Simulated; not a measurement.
# The 1T-NiS2 bilayer (AA) between two gates, part 2 of 3

Aim: screening and gap of the neutral 1T-NiS2 bilayer (AA) between oppositely charged gates.

Plane-wave DFT, PBE-D3(BJ), built-in PAW.

So far. Step 2 (Relaxation): The lattice constant a goes from 3.350 to 3.341 Å.

## (3) Gated layer, displacement field 0, start network

The slab is cut off from its images along the normal. Two sheets of opposite charge stand for the gates, so the stack stays neutral in a displacement field; barriers ahead of the sheets keep electrons from leaking to them. The uncharged case sets the zero.

The cell differs from the one that the last finished run ended in (c 45.175 → 43.937 Å).

input.yaml reads:

```yaml
crystal:
  lattice:
    - [3.3407206175, 0.0, 0.0]
    - [-1.6703603087, 2.8931489217, 0.0]
    - [0.0, 0.0, 43.9372623673]
  atoms:
    - { symbol: S, position: [0.6666666667, 0.3333333333, 0.4221928951] }
    - { symbol: Ni, position: [0.0, 0.0, 0.4491609568] }
    - { symbol: S, position: [0.3333333333, 0.6666666667, 0.4752201468] }
    - { symbol: S, position: [0.6666666667, 0.3333333333, 0.5247798532] }
    - { symbol: Ni, position: [0.0, 0.0, 0.5508390432] }
    - { symbol: S, position: [0.3333333333, 0.6666666667, 0.5778071049] }
  periodic: [true, true, false]
  symmetry: { detect: true }
kpoints:
  mp_grid: { grid: [24, 24, 1] }
  band_path:
    path: [[0, 0, 0], [0.5, 0, 0], [0.33333333, 0.33333333, 0], [0, 0, 0]]
    npoints: 16
hamiltonian:
  xc: pbe
  dispersion: d3bj
scf:
  occupations: { method: fermi_dirac, width: 0.02585 }
  convergence: { dr2_threshold: 1.0e-10 }
output:
  forces: true
  eigenvalues: true
  dos: { projected: true, e_range: [-3, 3], de: 0.01 }
  write_potential: true
  write_density: true
  volumetric_format: npy
  elf: true
external_charges:
  - { charge: 0, barrier: 10, axis: 3, height: 28.887, sigma: 0.25 }
  - { charge: 0, barrier: 10, axis: 3, height: 15.05, sigma: 0.25 }
```

Command:

```bash
$ dft run input.yaml --threads 4 --pin off --max-ram 8192MiB --backend cpu --events-out ev --progress --plain --runs-dir out
```

Numbers of over 12 decimals in the logs are rounded to 6 here.

Output:

```text
[...]
Crystal: 6 atoms, lattice volume = 424.663 Å³
Basis set: ecut = 420 eV, 8391 PW (Γ), exchange–correlation on 48×48×600 points (8 copies of the dense FFT grid, shifted against one another)
Bands: 36, of which v1, the nominal top of the filled ones, is band 30 counted from 1 (29 counted from 0)
Symmetry: 6 space group operations
k-points: 61 of 576 (time reversal used)
[...]
SCF iter   1: F=—  HF=-15290.909242 eV  |F-HF|=—  |Δ(HF+E_count)|=         —  Δρ=5.02e-3  dr2=1.75e-1  ethr=1.77e-3  ⟨swp⟩=19.0  Hψ=19128  notcnv=0
[...]
SCF iter  12: F=-15290.900206 eV  HF=-15290.900206 eV  |F-HF|=4.33e-10  |Δ(HF+E_count)|=   1.09e-9  Δρ=5.91e-8  dr2=1.00e-11  ethr=1.00e-12  ⟨swp⟩=18.0  Hψ=19776  notcnv=0
SCF 1 converged in 12 iterations: F = -15290.900206 eV  dr2 = 1.00e-11
[...]
NSCF: frozen V_eff on 49 k-points
[...]
SCF converged after 12 iterations
Free energy (F): -15290.900206 eV
[...]
Internal energy: -15290.894246 eV  (E = F + TS)
E sigma→0 (E₀):  -15290.897226 eV
Entropy (-TS):   -0.005960 eV (-0.993 meV/atom)
Fermi energy:    -5.419858 eV
[...]
--- Forces (eV/Å), atoms and charges each counted from 1 ---
  atom   1  S      0.00000000    -0.00000000     0.00248630
  atom   2  Ni     0.00000000     0.00000000     0.00475278
  atom   3  S      0.00000000    -0.00000000     0.00135922
  atom   4  S     -0.00000000     0.00000000    -0.00135927
  atom   5  Ni    -0.00000000     0.00000000    -0.00475323
  atom   6  S      0.00000000     0.00000000    -0.00248959
  external charge   1     0.00000000     0.00000000     0.00500268
  external charge   2     0.00000000     0.00000000    -0.00499885
  max |Σ_I F_I| component, the external charges' with the atoms': 3.00e-8 eV/Å
--- Band table (eV; the first three rows and the last of 61) ---
  k-point 0: bands = [... 26 lower, -6.1918, -5.8481, -5.8481, -4.8977, -4.2254, -4.2254, -3.8367, -3.8367, ... 2 higher]
  k-point 1: bands = [... 26 lower, -6.2125, -5.9296, -5.8618, -4.8568, -4.3161, -4.2468, -3.9254, -3.8448, ... 2 higher]
  k-point 2: bands = [... 26 lower, -6.2748, -6.1372, -5.9069, -4.9123, -4.4322, -4.3025, -4.1647, -3.8659, ... 2 higher]
  k-point 60: bands = [... 26 lower, -7.4011, -7.4011, -7.1325, -7.1325, -5.3948, -5.3948, -4.1977, -4.1977, ... 2 higher]
```

Elapsed: 83 s, on 4 threads of Intel Xeon at 2.50GHz (Skylake/Cascade Lake), shared host; peak memory 1.2 GiB.

In the SCF lines HF is the Harris–Foulkes energy and dr2 the Hartree energy of the density residual, in eV; the loop may stop once dr2 is under the threshold and the program's other checks hold. Hψ counts applications of the Hamiltonian.

This step gave:

```
energy at zero smearing                                                             : -15290.8972 eV
potential beyond the upper barrier and gate, less the barrier, from the Fermi level : 5.420 eV
```

Running mean over a fixed 2.8 Å (it still follows the layers) of the planar mean; beyond a gate it holds the 10 eV model barrier. Table of electron's electrostatic potential energy less the Fermi level by z:

```
z (Å)  electron's electrostatic potential energy less the Fermi level (eV)
    4                                                                 15.4
    6                                                                 15.4
    8                                                                 15.4
   10                                                                 15.4
   12                                                                 15.4
   14                                                                 14.2
   16                                                                 6.88
   18                                                                -1.88
   20                                                                -8.86
   22                                                                -4.02
   24                                                                -8.94
   26                                                                -1.54
   28                                                                 7.12
   30                                                                 14.4
   32                                                                 15.4
   34                                                                 15.4
   36                                                                 15.4
   38                                                                 15.4
   40                                                                 15.4
```

The density of states has structure finer than the step of the table below, so its rows give means over 0.1 eV, whole bins alone (the curve runs from -3 to 1.99 eV). Peaks (eV: height): -2.38: 26.3, -2.05: 14.1, -2.01: 23.6, -1.78: 17.7, 0.83: 11.3, 1.14: 10.7, 1.42: 14.2.

Density of states against energy, zero at the Fermi level; means over each step:

```
energy (eV)  density of states (states/eV a cell)
       -2.9                                  8.43
       -2.8                                  3.93
       -2.7                                  2.99
       -2.6                                  4.66
       -2.5                                  12.9
       -2.4                                  19.4
       -2.3                                  8.55
       -2.2                                  7.37
       -2.1                                  8.86
       -2.0                                  11.7
       -1.9                                  5.65
       -1.8                                  8.36
       -1.7                                  5.99
       -1.6                                  5.33
       -1.5                                  6.60
       -1.4                                  6.73
       -1.3                                  5.53
       -1.2                                  5.45
       -1.1                                  3.92
       -1.0                                  3.34
       -0.9                                  3.09
       -0.8                                  2.66
       -0.7                                  2.21
       -0.6                                  1.94
       -0.5                                  2.43
       -0.4                                  1.29
       -0.3                                 0.497
       -0.2                                 0.402
       -0.1                                 0.462
        0.0                                  2.73
        0.1                                  4.45
        0.2                                  4.87
        0.3                                  4.64
        0.4                                  3.14
        0.5                                  3.39
        0.6                                  4.45
        0.7                                  3.08
        0.8                                  6.24
        0.9                                  4.82
        1.0                                  5.39
        1.1                                  6.68
        1.2                                  6.53
        1.3                                  5.45
        1.4                                  8.22
        1.5                                  5.53
        1.6                                 0.938
        1.7                                     0
```

Projected DOS per atom over height of the atomic layer and energy from the Fermi level. Layers: S Ni S S Ni S from below.

Values in states/eV, 22 rows by 6 columns, each cell a mean:
```
0.00 0.00 0.00 0.00 0.00 0.00
0.10 0.09 0.12 0.12 0.09 0.10
1.09 0.89 1.44 1.44 0.89 1.09
1.02 0.89 1.35 1.35 0.89 1.02
0.82 0.73 1.02 1.02 0.73 0.82
0.86 0.72 0.71 0.71 0.72 0.86
0.63 0.62 0.59 0.59 0.62 0.63
0.84 0.79 0.50 0.50 0.79 0.84
0.70 0.74 0.39 0.39 0.74 0.70
0.10 0.05 0.06 0.06 0.05 0.10
0.35 0.10 0.24 0.24 0.10 0.35
0.47 0.14 0.38 0.38 0.14 0.47
0.61 0.26 0.52 0.52 0.26 0.61
0.77 0.50 0.64 0.64 0.50 0.77
0.99 0.97 0.87 0.87 0.97 0.99
0.95 1.34 0.70 0.70 1.34 0.95
0.81 1.96 0.54 0.54 1.96 0.81
0.92 2.75 0.67 0.67 2.75 0.92
0.57 2.78 0.45 0.45 2.78 0.57
0.56 6.79 0.42 0.42 6.79 0.56
0.32 1.18 0.33 0.33 1.18 0.32
0.69 1.66 0.59 0.59 1.66 0.69
```
Columns: height of the atomic layer (Å) from 18.6 to 25.4 (not evenly spaced); rows upwards: energy from the Fermi level (eV) from -2.98 to 1.97.

Electronic bands along the path, in eV, zero at the Fermi level:

```
  point  band 27  band 28  band 29  band 30  band 31  band 32  band 33  band 34
      Γ    -0.77    -0.43    -0.43     0.52     1.19     1.19     1.58     1.58
halfway    -1.46    -1.37    -1.11    -0.48    -0.03     0.89     1.17     1.51
      M    -2.46    -2.21    -2.19    -1.41     0.59     0.83     1.17     1.59
halfway    -2.24    -2.01    -1.81    -1.46     0.33     0.52     0.89     1.43
      K    -1.98    -1.98    -1.71    -1.71     0.03     0.03     1.22     1.22
halfway    -1.54    -1.46    -1.23    -0.63     0.40     0.62     0.66     1.49
      Γ    -0.77    -0.43    -0.43     0.52     1.19     1.19     1.58     1.58
```

Electrostatic potential energy in the ca plane at fractional y = 0.000, with atoms of Ni within 0.2 Å of it. With pseudopotentials it is smooth inside the atoms' cores, unlike the true potential.

Ten even steps from '0' (-63 eV) to '9' (10 eV), each cell a mean:
```
99999999999988888888874000578888875100378888
99999999999988888888876434778888877433678888
99999999999988888888777777777888777777777888
99999999999988888887777777777787777777777788
99999999999988888887777787777787777787777788
99999999999988888888777777777888777777777888
99999999999988888888877656778888877655778888
99999999999988888888875102678888876201578888
99999999999988888888873000478888874000378888
```
Columns run along c (16.0 Å, from fractional 0.25 to 0.62 of the cell; values clipped at the 3rd and 97th percentile), rows up along a (3.3 Å). Atoms in or near the plane, at fractional coordinates: Ni at (0.45, 0.00), Ni at (0.55, 0.00).

ELF in the ca plane at fractional y = 0.000, with atoms of Ni within 0.2 Å of it. It is the smooth field of the valence electrons, not physical close to the nuclei.

Ten even steps from '0' (0.00) to '9' (0.75), each cell a mean:
```
00000000000000000001123564221000122465321100
00000000000000000013442332243101342233234310
00000000000000001357875223686313686322578753
00000000000000012589997425898525898524799985
00000000000000013689997425899535998524799986
00000000000000002478996324798424797423689874
00000000000000000134653222465212464222356531
00000000000000000001222453222000222354222100
00000000000000000000123685321000123587421000
```
Columns run along c (16.0 Å, from fractional 0.25 to 0.62 of the cell), rows up along a (3.3 Å). Atoms in or near the plane, at fractional coordinates: Ni at (0.45, 0.00), Ni at (0.55, 0.00).

Valence density in the ca plane at fractional y = 0.000, with atoms of Ni within 0.2 Å of it. It is the smooth field of the valence electrons, not physical close to the nuclei.

Ten steps, logarithmic in the rise over the least value, from '0' (0 e/Å³) to '9' (44 e/Å³), each cell a mean:
```
00000000000000000000013786200000002687310000
00000000000000000000011343100000001343110000
00000000000000000000111111110000011111111000
00000000000000000000111101111000111101111100
00000000000000000001111101111000111101111100
00000000000000000000111111111000111111111000
00000000000000000000011222110000011222110000
00000000000000000000012575200000002576210000
00000000000000000000014897300000003798410000
```
Columns run along c (16.0 Å, from fractional 0.25 to 0.62 of the cell), rows up along a (3.3 Å). Atoms in or near the plane, at fractional coordinates: Ni at (0.45, 0.00), Ni at (0.55, 0.00).

There is no gap.

## (4) Gated layer, displacement field 0.905 V/nm

input.yaml, as its differences from that of step 3:

```diff
@@ -28,3 +28,2 @@
   eigenvalues: true
-  dos: { projected: true, e_range: [-3, 3], de: 0.01 }
   write_potential: true
@@ -32,5 +31,6 @@
   volumetric_format: npy
-  elf: true
 external_charges:
   - { charge: 0, barrier: 10, axis: 3, height: 28.887, sigma: 0.25 }
+  - { charge: -0.004833, axis: 3, height: 30.387, sigma: 0.5 }
   - { charge: 0, barrier: 10, axis: 3, height: 15.05, sigma: 0.25 }
+  - { charge: 0.004833, axis: 3, height: 13.55, sigma: 0.5 }
```

Output:

```text
[...]
Crystal: 6 atoms, lattice volume = 424.663 Å³
Basis set: ecut = 420 eV, 8391 PW (Γ), exchange–correlation on 48×48×600 points (8 copies of the dense FFT grid, shifted against one another)
Bands: 36, of which v1, the nominal top of the filled ones, is band 30 counted from 1 (29 counted from 0)
Symmetry: 6 space group operations
k-points: 61 of 576 (time reversal used)
[...]
SCF iter   1: F=—  HF=-15291.865778 eV  |F-HF|=—  |Δ(HF+E_count)|=         —  Δρ=4.10e-2  dr2=7.64e0  ethr=3.10e-3  ⟨swp⟩=19.5  Hψ=19134  notcnv=0
[...]
SCF iter  13: F=-15290.898585 eV  HF=-15290.898585 eV  |F-HF|=2.86e-9  |Δ(HF+E_count)|=   5.01e-9  Δρ=9.09e-8  dr2=3.37e-11  ethr=1.00e-12  ⟨swp⟩=19.9  Hψ=20728  notcnv=0
SCF 1 converged in 13 iterations: F = -15290.898585 eV  dr2 = 3.37e-11
[...]
SCF converged after 13 iterations
Free energy (F): -15290.898585 eV
[...]
Internal energy: -15290.892626 eV  (E = F + TS)
E sigma→0 (E₀):  -15290.895606 eV
Entropy (-TS):   -0.005959 eV (-0.993 meV/atom)
Fermi energy:    -5.420258 eV
[...]
--- Forces (eV/Å), atoms and charges each counted from 1 ---
  atom   1  S      0.00000000     0.00000000    -0.00029006
  atom   2  Ni    -0.00000000     0.00000000     0.00432167
  atom   3  S      0.00000000    -0.00000000     0.00465116
  atom   4  S     -0.00000000     0.00000000     0.00191320
  atom   5  Ni    -0.00000000     0.00000000    -0.00517027
  atom   6  S      0.00000000    -0.00000000    -0.00486124
  external charge   1     0.00000000     0.00000000     0.00472766
  external charge   2     0.00000000     0.00000000    -0.00021876
  external charge   3     0.00000000     0.00000000    -0.00529174
  external charge   4     0.00000000     0.00000000     0.00021853
  max |Σ_I F_I| component, the external charges' with the atoms': 1.43e-7 eV/Å
--- Band table (eV; the first three rows and the last of 61) ---
  k-point 0: bands = [... 26 lower, -6.1922, -5.8485, -5.8485, -4.8981, -4.2259, -4.2259, -3.8370, -3.8370, ... 2 higher]
  k-point 1: bands = [... 26 lower, -6.2129, -5.9299, -5.8621, -4.8572, -4.3165, -4.2472, -3.9257, -3.8452, ... 2 higher]
  k-point 2: bands = [... 26 lower, -6.2753, -6.1376, -5.9073, -4.9127, -4.4326, -4.3029, -4.1651, -3.8662, ... 2 higher]
  k-point 60: bands = [... 26 lower, -7.4019, -7.4011, -7.1359, -7.1299, -5.3977, -5.3928, -4.1994, -4.1966, ... 2 higher]
```

Run time: 84 s. Hardware: 4 threads; peak memory 1.1 GiB; 5.3 min of CPU time.

Numbers from this step:

```
energy at zero smearing                                                             : -15290.8956 eV
potential beyond the upper barrier and gate, less the barrier, from the Fermi level : 5.781 eV
```

The electronic bands at the labelled points (eV, zero at the Fermi level):

```
  point  band 27  band 28  band 29  band 30  band 31  band 32  band 33  band 34
      Γ    -0.77    -0.43    -0.43     0.52     1.19     1.19     1.58     1.58
halfway    -1.46    -1.37    -1.11    -0.48    -0.03     0.89     1.17     1.51
      M    -2.46    -2.21    -2.19    -1.41     0.59     0.83     1.17     1.59
halfway    -2.24    -2.01    -1.81    -1.46     0.33     0.52     0.89     1.43
      K    -1.98    -1.98    -1.72    -1.71     0.02     0.03     1.22     1.22
halfway    -1.54    -1.46    -1.23    -0.63     0.40     0.61     0.66     1.49
      Γ    -0.77    -0.43    -0.43     0.52     1.19     1.19     1.58     1.58
```

There is no gap.

Of the bands kept, 2 cross the Fermi level on this path.

## (5) Gated layer, displacement field 1.81 V/nm

input.yaml, as its differences from that of step 4:

```diff
@@ -33,4 +33,4 @@
   - { charge: 0, barrier: 10, axis: 3, height: 28.887, sigma: 0.25 }
-  - { charge: -0.004833, axis: 3, height: 30.387, sigma: 0.5 }
+  - { charge: -0.009665, axis: 3, height: 30.387, sigma: 0.5 }
   - { charge: 0, barrier: 10, axis: 3, height: 15.05, sigma: 0.25 }
-  - { charge: 0.004833, axis: 3, height: 13.55, sigma: 0.5 }
+  - { charge: 0.009665, axis: 3, height: 13.55, sigma: 0.5 }
```

Output:

```text
[...]
Crystal: 6 atoms, lattice volume = 424.663 Å³
Basis set: ecut = 420 eV, 8391 PW (Γ), exchange–correlation on 48×48×600 points (8 copies of the dense FFT grid, shifted against one another)
Bands: 36, of which v1, the nominal top of the filled ones, is band 30 counted from 1 (29 counted from 0)
Symmetry: 6 space group operations
k-points: 61 of 576 (time reversal used)
[...]
--- Band table (eV; the first three rows and the last of 61) ---
  k-point 0: bands = [... 26 lower, -6.1935, -5.8496, -5.8496, -4.8993, -4.2271, -4.2271, -3.8381, -3.8381, ... 2 higher]
  k-point 1: bands = [... 26 lower, -6.2142, -5.9310, -5.8632, -4.8584, -4.3178, -4.2485, -3.9268, -3.8463, ... 2 higher]
  k-point 2: bands = [... 26 lower, -6.2766, -6.1385, -5.9084, -4.9139, -4.4339, -4.3042, -4.1661, -3.8673, ... 2 higher]
  k-point 60: bands = [... 26 lower, -7.4036, -7.4020, -7.1399, -7.1279, -5.4013, -5.3916, -4.2020, -4.1964, ... 2 higher]
[key lines of the parts left out:]
SCF converged after 13 iterations
Free energy (F): -15290.893724 eV
Fermi energy:    -5.421486 eV
```

Run time: 79 s. Hardware: 4 threads; peak memory 1.1 GiB; 5 min of CPU time.

The electronic bands at the labelled points (eV, zero at the Fermi level):

```
  point  band 27  band 28  band 29  band 30  band 31  band 32  band 33  band 34
      Γ    -0.77    -0.43    -0.43     0.52     1.19     1.19     1.58     1.58
halfway    -1.46    -1.37    -1.11    -0.48    -0.03     0.89     1.17     1.51
      M    -2.46    -2.22    -2.19    -1.41     0.59     0.83     1.17     1.59
halfway    -2.24    -2.01    -1.81    -1.46     0.33     0.52     0.89     1.43
      K    -1.98    -1.98    -1.72    -1.71     0.02     0.03     1.22     1.23
halfway    -1.54    -1.46    -1.23    -0.63     0.40     0.61     0.66     1.49
      Γ    -0.77    -0.43    -0.43     0.52     1.19     1.19     1.58     1.58
```

There is no gap.

Of the bands kept, 2 cross the Fermi level on this path.

## (6) Gated layer, displacement field 2.71 V/nm

input.yaml, as its differences from that of step 5:

```diff
@@ -33,4 +33,4 @@
   - { charge: 0, barrier: 10, axis: 3, height: 28.887, sigma: 0.25 }
-  - { charge: -0.009665, axis: 3, height: 30.387, sigma: 0.5 }
+  - { charge: -0.014498, axis: 3, height: 30.387, sigma: 0.5 }
   - { charge: 0, barrier: 10, axis: 3, height: 15.05, sigma: 0.25 }
-  - { charge: 0.009665, axis: 3, height: 13.55, sigma: 0.5 }
+  - { charge: 0.014498, axis: 3, height: 13.55, sigma: 0.5 }
```

Output:

```text
[...]
Crystal: 6 atoms, lattice volume = 424.663 Å³
Basis set: ecut = 420 eV, 8391 PW (Γ), exchange–correlation on 48×48×600 points (8 copies of the dense FFT grid, shifted against one another)
Bands: 36, of which v1, the nominal top of the filled ones, is band 30 counted from 1 (29 counted from 0)
Symmetry: 6 space group operations
k-points: 61 of 576 (time reversal used)
[...]
--- Band table (eV; the first three rows and the last of 61) ---
  k-point 0: bands = [... 26 lower, -6.1957, -5.8514, -5.8514, -4.9013, -4.2293, -4.2293, -3.8399, -3.8399, ... 2 higher]
  k-point 1: bands = [... 26 lower, -6.2164, -5.9328, -5.8650, -4.8604, -4.3199, -4.2506, -3.9285, -3.8480, ... 2 higher]
  k-point 2: bands = [... 26 lower, -6.2787, -6.1401, -5.9102, -4.9159, -4.4360, -4.3063, -4.1679, -3.8691, ... 2 higher]
  k-point 60: bands = [... 26 lower, -7.4061, -7.4037, -7.1447, -7.1267, -5.4058, -5.3912, -4.2052, -4.1968, ... 2 higher]
[key lines of the parts left out:]
SCF converged after 13 iterations
Free energy (F): -15290.885622 eV
Fermi energy:    -5.423542 eV
```

It took 79 s on 4 threads; peak memory 1.2 GiB.

There is no gap.

(Part 2 of 3 ends here.)

[Logs are printed without paths, hosts, clocks, repeated set-up lines and the standing remarks that a program may print on its own settings, such as how far it seeks lower states.]

[Hosts, paths, dates, database ids (printed as entryN), source tags and the programs' standing remarks are cut or masked in the printed files.]

[Maps of the electrostatic potential energy from the program leave out the sawtooth potential of an applied field or a dipole correction, so their vacuum need not be flat; planar profiles and work functions include it.]

[The density of states shown here was stored with 400 of the rows of the run's finer table, so its peaks can read low, often by over a quarter, or be missed, and its means over a window can be off by a tenth or more.]
